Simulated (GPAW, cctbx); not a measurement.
# CaF2 under hydrostatic strain (PBE): the 111 structure factor

Question: how do the X-ray and electron structure factors of 111 follow the lattice constant, and does the bonding part keep its size?

CaF2 (Fm-3m, 12 atoms in the cube) is run at 7 fixed lattice constants; settings at the smallest: PBE, 600 eV, 7×7×7 k-points, Fermi–Dirac width 0.02 eV. All densities: GPAW, PBE, all-electron density rebuilt from PAW, static atoms, no spin–orbit coupling; “free” means superposed spherical PBE atoms. F and V are absolute values.

```csv
a (Å),d (Å),F free (e),F crystal (e),ΔF (e),V free (V),V crystal (V),Δρ at the bond midpoint (e/Å³)
5.2800,3.0484,61.30,61.98,+0.68,5.413,5.215,+0.01
5.3625,3.0960,61.59,62.24,+0.65,5.245,5.060,+0.01
5.4340,3.1373,61.84,62.46,+0.62,5.105,4.931,+0.01
5.5000,3.1754,62.07,62.66,+0.59,4.981,4.816,+0.01
5.5715,3.2167,62.31,62.87,+0.56,4.850,4.697,+0.01
5.7200,3.3024,62.80,63.29,+0.49,4.595,4.464,0.00
```

**Problem.** Fit |V(111)| of the crystal against a and predict it at a = 5.6430 Å.

Take x = a − 5.5. Least squares by hand for |V| = A + B·x, n = 6: Σx = -0.13200, Σy = 29.1830, Σx² = 0.125174, Σxy = -0.8506. B = (nΣxy − ΣxΣy)/(nΣx² − (Σx)²) = -1.7057, A = (Σy − BΣx)/n = 4.8263. Residuals: +0.013, -0.001, -0.008, -0.010, -0.007, +0.013 V.

At x = 0.1430 the line gives 4.582 V.

A parabola through the same points has an x² coefficient of +0.4803 (r.m.s. residual 0.000, against 0.010 for the line) and gives 4.582 V.

The withheld run gives 4.583 V: the line misses by -0.001 and the parabola by -0.001 V, on a range of 0.751 V across the series. The line's close hit is chance: its residuals are curved and cross zero near this point. Its full row: a (Å) 5.6430, d (Å) 3.2580, F free (e) 62.55, F crystal (e) 63.07, ΔF (e) +0.53, V free (V) 4.725, V crystal (V) 4.583, Δρ at the bond midpoint (e/Å³) +0.01.

|V| falls by 0.094 V, or 1.9 %, for each per cent of expansion. The bonding part ΔF goes from +0.68 e at the smallest cell to +0.49 e at the largest, so it shrinks as the cell expands. In V it is worth -3.7 to -2.9 %.

Measured cost of this study's runs, whether or not they are used above (CaF2), all on 1 thread of Intel Xeon at 2.80GHz (Skylake/Cascade Lake), shared host:

| program | run | level | atoms | k-mesh | cutoff | runs | wall time |
| --- | --- | --- | --- | --- | --- | --- | --- |
| GPAW | SCF and density | PBE | 3 | 7×7×7 | 600 eV | 7 | 22 to 26 s each |
| cctbx | structure factors | – | – | – | – | 7 | 0.62 to 1.6 s each |

Each time is that of one step. Some steps read the files of earlier runs, which need not all be listed here.

[Logs are printed without paths, hosts, clocks, repeated set-up lines and the standing remarks that a program may print on its own settings, such as how far it seeks lower states.]
